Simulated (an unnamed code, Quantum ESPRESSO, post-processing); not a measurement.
# Screening and band shifts of 2H-CrTe2, 1 layer, part 5 of 6

Wanted: polarisability and gap of 2H-CrTe2, 1 layer against a perpendicular field.

Quantum ESPRESSO 7.5; plane-wave DFT, LDA, GBRV ultrasoft pseudopotentials; geometry and cross-check by the unnamed code with PAW datasets.

So far. Step 13 (Band structure: field -0.2 V/Å): Upper empty bands that drop with the field can be states of the vacuum, held by the sawtooth; they depend on the cell's width. Step 13 (Band structure: field -0.2 V/Å): Along this path the valence top lies at K and the conduction bottom at K.

## Step 14: Density by pp.x

The density shows how far the electrons spill into the vacuum.

Contents of f0.rho.in:

```
&inputpp
  prefix = 'f0'
  outdir = './out'
  filplot = 'f0.rho.dat'
  plot_num = 0
/
```

The run is started by

```sh
$ OMP_NUM_THREADS=1 mpirun -n 4 pp.x -in f0.rho.in > f0.rho.out
```

Numbers of over 12 decimals in the logs are rounded to 6 here.

What it wrote:

```text
[banner, memory and clock lines left out]
Program POST-PROC v.7.5 starts

          URL

     ./out/f0.save/

     IMPORTANT: XC functional enforced from input :
     Exchange-correlation= PZ
                           (   1   1   0   0   0   0   0)
     Any further DFT definition will be discarded
     Please, verify this is what you really want

     negative rho (up, down):  1.940E-03 0.000E+00

     Adding external electric field

     Computed dipole along edir(3) :
        Dipole               -0.0000 Ry au,         -0.0000 Debye
        Dipole field         -0.0000 Ry au,

        Potential amp.        0.0000 Ry
        Total length         36.5646 bohr

     Calling punch_plot, plot_num =   0
     Writing data to file  f0.rho.dat
     Message from routine chdens:
     namelist plot not found or invalid, exiting
```

Numbers from this step:

```
electrons by integration : 26.00 e
```

Mean over planes. Valence density, planar mean against z:

| z (Å) | valence density, planar mean (e/Å³) |
| --- | --- |
| 4.5 | 6.2e-5 |
| 5.0 | 2.5e-4 |
| 5.5 | 0.00100 |
| 6.0 | 0.00410 |
| 6.5 | 0.0163 |
| 7.0 | 0.0621 |
| 7.5 | 0.179 |
| 8.0 | 0.247 |
| 8.5 | 0.275 |
| 9.0 | 0.312 |
| 9.5 | 0.469 |
| 10.0 | 1.37 |
| 10.5 | 0.760 |
| 11.0 | 0.320 |
| 11.5 | 0.286 |
| 12.0 | 0.254 |
| 12.5 | 0.214 |
| 13.0 | 0.0902 |
| 13.5 | 0.0252 |
| 14.0 | 0.00626 |
| 14.5 | 0.00156 |
| 15.0 | 3.8e-4 |
| 15.5 | 9.5e-5 |

Valence density in the ca plane at fractional y = 0.667, with atoms of Te within 0.2 Å of it. It is the smooth field of the valence electrons, not physical close to the nuclei.

Values in e/Å³, 5 rows by 16 columns, each cell a mean:
```
0.00 0.00 0.00 0.00 0.00 0.01 0.08 0.18 0.24 0.25 0.19 0.10 0.02 0.00 0.00 0.00
0.00 0.00 0.00 0.00 0.00 0.02 0.16 0.34 0.27 0.25 0.34 0.21 0.03 0.00 0.00 0.00
0.00 0.00 0.00 0.00 0.00 0.05 0.38 0.33 0.35 0.30 0.36 0.40 0.08 0.00 0.00 0.00
0.00 0.00 0.00 0.00 0.00 0.06 0.40 0.25 0.36 0.31 0.30 0.39 0.10 0.00 0.00 0.00
0.00 0.00 0.00 0.00 0.00 0.03 0.25 0.42 0.30 0.27 0.42 0.31 0.05 0.00 0.00 0.00
```
Columns run along c (16.0 Å, from fractional 0.06 to 0.85 of the cell), rows up along a (3.5 Å). Atoms in or near the plane, at fractional coordinates: Te at (0.42, 0.33), Te at (0.58, 0.33).

The density integrates to 26.000 electrons, as the 26 of the input ask.

## Step 15: Valence density

Contents of f2.rho.in:

```
&inputpp
  prefix = 'f2'
  outdir = './out'
  filplot = 'f2.rho.dat'
  plot_num = 0
/
```

The run is started by

```sh
$ OMP_NUM_THREADS=1 mpirun -n 4 pp.x -in f2.rho.in > f2.rho.out
```

## Step 16: Charge moved by a field of 0.2 V/Å

This step gave:

* largest charge moved across a plane: 0.001118 e/Å²
* dipole step: -1.237 eV

Table of planar mean by z:

z (Å), planar mean (e/Å³) and a bar from the least value:
```
      1.5    0.00000 ###############
      2.0    0.00000 ###############
      2.5    0.00000 ###############
      3.0    0.00000 ###############
      3.5    0.00000 ###############
      4.0    0.00000 ###############
      4.5    0.00001 ###############
      5.0    0.00004 ################
      5.5    0.00010 #################
      6.0    0.00023 ####################
      6.5    0.00045 #########################
      7.0    0.00066 ##############################
      7.5    0.00044 #########################
      8.0    0.00011 ##################
      8.5    0.00013 ##################
      9.0    0.00006 ################
      9.5   -0.00015 ############
     10.0    0.00001 ###############
     10.5    0.00012 ##################
     11.0    0.00002 ################
     11.5   -0.00012 ############
     12.0   -0.00013 ############
     12.5   -0.00031 ########
     13.0   -0.00067 
     13.5   -0.00053 ###
     14.0   -0.00027 #########
     14.5   -0.00012 #############
     15.0   -0.00004 ##############
     15.5   -0.00002 ###############
     16.0    0.00000 ###############
     16.5    0.00000 ###############
     17.0    0.00000 ###############
     17.5    0.00000 ###############
     18.0    0.00000 ###############
```

Table of running integral, electrons below z by z:

| z (Å) | running integral, electrons below z (e/Å²) |
| --- | --- |
| 2 | 3.8e-8 |
| 3 | 3.1e-7 |
| 4 | 2.5e-6 |
| 5 | 2.0e-5 |
| 6 | 1.4e-4 |
| 7 | 6.1e-4 |
| 8 | 1.0e-3 |
| 9 | 0.00112 |
| 10 | 0.00104 |
| 11 | 0.00112 |
| 12 | 0.00100 |
| 13 | 6.2e-4 |
| 14 | 1.4e-4 |
| 15 | 1.8e-5 |
| 16 | 1.9e-6 |
| 17 | 1.9e-7 |
| 18 | 1.9e-8 |

## Step 17: Polarisability from the dipole between 0 and 0.1 V/A

This step gave:

| Property | Result |
| --- | --- |
| change of slope in the vacuum | 0.09998 eV/Å |
| polarisability a cell | 5.163 Å³ |
| sheet polarisability 4πα/A | 6.179 Å |

Change of the potential energy, second field less first against z:

| z (Å) | change of the potential energy, second field less first (eV) |
| --- | --- |
| 0.0 | -0.348 |
| 0.5 | -0.647 |
| 1.0 | -0.597 |
| 1.5 | -0.547 |
| 2.0 | -0.497 |
| 2.5 | -0.447 |
| 3.0 | -0.397 |
| 3.5 | -0.347 |
| 4.0 | -0.297 |
| 4.5 | -0.247 |
| 5.0 | -0.198 |
| 5.5 | -0.149 |
| 6.0 | -0.103 |
| 6.5 | -0.0617 |
| 7.0 | -0.0308 |
| 7.5 | -0.0139 |
| 8.0 | -0.00691 |
| 8.5 | -0.00331 |
| 9.0 | -0.00266 |
| 9.5 | -0.00279 |
| 10.0 | -4.4e-4 |
| 10.5 | 0.00229 |
| 11.0 | 0.00299 |
| 11.5 | 0.00329 |
| 12.0 | 0.00627 |
| 12.5 | 0.0123 |
| 13.0 | 0.0256 |
| 13.5 | 0.0529 |
| 14.0 | 0.0919 |
| 14.5 | 0.137 |
| 15.0 | 0.186 |
| 15.5 | 0.235 |
| 16.0 | 0.285 |
| 16.5 | 0.335 |
| 17.0 | 0.385 |
| 17.5 | 0.435 |
| 18.0 | 0.485 |
| 18.5 | 0.535 |
| 19.0 | 0.585 |
| 19.5 | 0.623 |
| 20.0 | -0.0940 |

## Step 18: Dipole against field

Dipole along the normal, dipole moment against applied field:

| applied field (V/Å) | dipole along the normal, dipole moment (e·Å) |
| --- | --- |
| -0.200 | -0.0717 |
| 0.000 | 0 |
| 0.100 | 0.0359 |
| 0.200 | 0.0717 |

## Step 19: The same in the unnamed code: field 0.1 V/Å

As a check, the same structure is run in the unnamed code.

Level of this step: plane-wave DFT, PBE, unnamed-code PAW (unnamed code).

Contents of input.yaml:

```yaml
crystal:
  lattice:
    - [3.4820383153, 0.0, 0.0]
    - [-1.7410191577, 3.015533638, 0.0]
    - [0.0, 0.0, 20.1553769981]
  atoms:
    - { symbol: Te, position: [0.3333333333, 0.6666666667, 0.4152838553] }
    - { symbol: Cr, position: [0.0, 0.0, 0.5000000106] }
    - { symbol: Te, position: [0.3333333333, 0.6666666667, 0.5847161341] }
kpoints:
  mp_grid: { grid: [12, 12, 1] }
hamiltonian:
  xc: pbe
scf:
  occupations: { method: fermi_dirac, width: 0.054 }
  convergence: { dr2_threshold: 1.0e-09 }
efield:
  axis: 3
  dipole_correction: true
  ramp_position: 0.97
  ramp_width: 0.04
  amplitude: 0.1
output:
  write_potential: true
  write_density: true
  volumetric_format: npy
```

The run is started by

```sh
$ dft run input.yaml --threads 4 --pin off --max-ram 8192MiB --backend cpu --events-out ev --progress --plain --runs-dir out
```

What it wrote:

```text
[...]
Crystal: 3 atoms, lattice volume = 211.636 Å³
Basis set: ecut = 420 eV, 4129 PW (Γ)
Bands: 28, of which v1, the nominal top of the filled ones, is band 23 counted from 1 (22 counted from 0)
Symmetry: 6 space group operations
k-points: 19 of 144 (time reversal used)
[...]
SCF iter   1: F=—  HF=-17339.742143 eV  |F-HF|=—  |Δ(HF+E_count)|=         —  Δρ=7.70e-2  dr2=1.47e1  ethr=3.10e-3  p=0.036 e·Å  D=3.08e-2 V/Å  ΔV_dip=-0.62 eV  dr2_dipole=1.70e-5  V_vac-E_F(+/−)=4.91/3.67 eV  ⟨swp⟩=10.3  Hψ=2815  notcnv=0
[...]
SCF iter  13: F=-17337.895420 eV  HF=-17337.895420 eV  |F-HF|=5.53e-10  |Δ(HF+E_count)|=   1.04e-9  Δρ=3.40e-7  dr2=7.18e-10  ethr=2.17e-12  p=0.036 e·Å  D=3.07e-2 V/Å  ΔV_dip=-0.62 eV  dr2_dipole=1.14e-11  V_vac-E_F(+/−)=5.12/3.87 eV  ⟨swp⟩=5.5  Hψ=1622  notcnv=0
SCF 1 converged in 13 iterations: F = -17337.895420 eV  dr2 = 7.18e-10
[...]
SCF converged after 13 iterations
Free energy (F): -17337.895420 eV
[...]
Internal energy: -17337.895024 eV  (E = F + TS)
E sigma→0 (E₀):  -17337.895222 eV
Entropy (-TS):   -0.000395 eV (-0.132 meV/atom)
Fermi energy:    1.005567 eV
Dipole field:    D = 0.030694 V/Å  (p = 0.035899 e·Å, saw-weighted, corrected)
Work function:   not extracted (applied field tilts the vacuum); planar V_es + V_field profile in the machine report
[...]
--- Band table (eV; the first three rows and the last of 19) ---
  k-point 0: bands = [... 19 lower, -0.4909, 0.0993, 0.0993, 0.4826, 3.8295, 3.8295, 3.8424, 3.8424, ... 1 higher]
  k-point 1: bands = [... 19 lower, -0.4486, 0.0090, 0.0802, 0.4738, 3.2484, 3.3122, 3.6024, 3.8167, ... 1 higher]
  k-point 2: bands = [... 19 lower, -0.3291, -0.2262, -0.1061, 0.4113, 2.3352, 2.5273, 3.0615, 3.7728, ... 1 higher]
  k-point 18: bands = [... 19 lower, -2.5525, -2.1244, -0.5262, 0.7392, 1.2682, 2.0102, 2.1850, 3.7391, ... 1 higher]
```

Elapsed: 3.7 s, on 4 threads; peak memory 0.5 GiB; 14 s of CPU time.

Read from the output:

| Item | Value |
| --- | --- |
| free energy | -17337.8954 eV |
| energy at zero smearing | -17337.8952 eV |
| Fermi energy | 1.006 eV |
| gap by band count | 0.5289 eV |
| dipole along the normal | 0.03590 e·Å |

At 0.1 V/Å the unnamed code's dipole is 0.0359 e Å against 0.0359 from pw.x, under another functional.

## Step 20: The same in the unnamed code: field -0.1 V/Å

input.yaml, as its differences from the input of step 19:

```diff
@@ -21,3 +21,3 @@
   ramp_width: 0.04
-  amplitude: 0.1
+  amplitude: -0.1
 output:
```

What it wrote:

```text
[...]
Crystal: 3 atoms, lattice volume = 211.636 Å³
Basis set: ecut = 420 eV, 4129 PW (Γ)
Bands: 28, of which v1, the nominal top of the filled ones, is band 23 counted from 1 (22 counted from 0)
Symmetry: 6 space group operations
k-points: 19 of 144 (time reversal used)
[...]
k-point 0: bands = [... 19 lower, -0.5188, 0.0714, 0.0714, 0.4546, 3.8016, 3.8016, 3.8145, 3.8145, ... 1 higher]
  k-point 1: bands = [... 19 lower, -0.4765, -0.0190, 0.0523, 0.4458, 3.2205, 3.2843, 3.5745, 3.7888, ... 1 higher]
  k-point 2: bands = [... 19 lower, -0.3570, -0.2541, -0.1340, 0.3834, 2.3073, 2.4994, 3.0336, 3.7449, ... 1 higher]
  k-point 18: bands = [... 19 lower, -2.5804, -2.1523, -0.5542, 0.7113, 1.2403, 1.9823, 2.1571, 3.7112, ... 1 higher]
[key lines of the parts left out:]
SCF converged after 13 iterations
Free energy (F): -17337.895419 eV
Fermi energy:    0.977643 eV
Dipole field:    D = -0.030689 V/Å  (p = -0.035893 e·Å, saw-weighted, corrected)
```

The job ended after 3.7 s (4 threads; peak memory 0.51 GiB; 14 s of CPU time).

This step gave:

* Fermi energy: 0.9776 eV
* dipole along the normal: -0.03589 e·Å

## Step 21: Dipole against field, the unnamed code

Dipole along the normal, dipole moment against applied field:

| applied field (V/Å) | dipole along the normal, dipole moment (e·Å) |
| --- | --- |
| -0.1000 | -0.0359 |
| 0.0000 | 2.0e-5 |
| 0.1000 | 0.0359 |

(Part 5 of 6 ends here.)

[Logs are printed without paths, hosts, clocks, repeated set-up lines and the standing remarks that a program may print on its own settings, such as how far it seeks lower states.]

[Hosts, paths, dates, database ids (printed as entryN), source tags and the programs' standing remarks are cut or masked in the printed files.]

[Maps of the electrostatic potential energy from the unnamed code leave out the sawtooth potential of an applied field or a dipole correction, so their vacuum need not be flat; planar profiles and work functions include it.]
